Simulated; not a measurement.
### C(111) slab, H on both faces (128 atoms): support functions against a reference

The cell holds 128 atoms: 96 C and 32 H. Its edges and angles: a = 10.089 Å, b = 10.089 Å, c = 18.814 Å, α = 90.0°, β = 90.0°, γ = 120.0°. It derives from C (diamond-structure). diamond-structure C (a = 3.567 A), (111) slab of 6 atomic planes, 4 x 4 surface cells, H on the broken bonds of both faces, 12 A of vacuum; displaced by a Gaussian of 0.02 A. Regions: slab, 96 atoms (96 C); hydrogen, 32 atoms (32 H). Vacuum lies along c.

| Item | Value |
| --- | --- |
| method | Kohn-Sham DFT, PBE+D3(BJ), PAW (set soft_2), plane waves (and 4 further levels or steps) |
| program | unnamed code |
| settings of one run | cutoff 420 eV, 1×1×1 k-mesh, Gaussian occupations, smearing width 0.05 eV, threads 4, repeats 1×1×1 |
| cost | 12 runs, 18 min in all on 4 threads of Arm Neoverse V2, shared host (the runs of this entry) |
| notes | One k-point samples the zone, so gaps and level spacings can miss the band edges. The program’s warnings: xc potential rough in thin density. The geometry was built by rule, was displaced at random and isn’t relaxed at this level: its force components are 1.1 eV/Å r.m.s. Beside vacuum, support functions can miss their usual error bounds without a warning. Only the Γ point is sampled, in a cell whose shortest periodic width is 9 Å. |
| free energy per atom | -192.2284 eV/atom |
| r.m.s. force component | 1.067 eV/Å |
| spacing of highest filled and lowest empty level | 2.639 eV |
| potential in mid-vacuum, over the Fermi level | 2.183 eV |
| wall time of the 12 DFT runs | 18 min |

Against plane waves at 750 eV, the forces differ by 0.73 meV/Å (0.068 %) with support functions medium, and by 0.23 meV/Å in the closest run (support functions high). At 128 atoms the fastest of the runs at a preset level, support functions low, takes 3.1 times the time of plane waves, in 11 SCF cycles against 9.

[Hosts, paths, dates, database ids (printed as entryN), source tags and the programs' standing remarks are cut or masked in the printed files.]
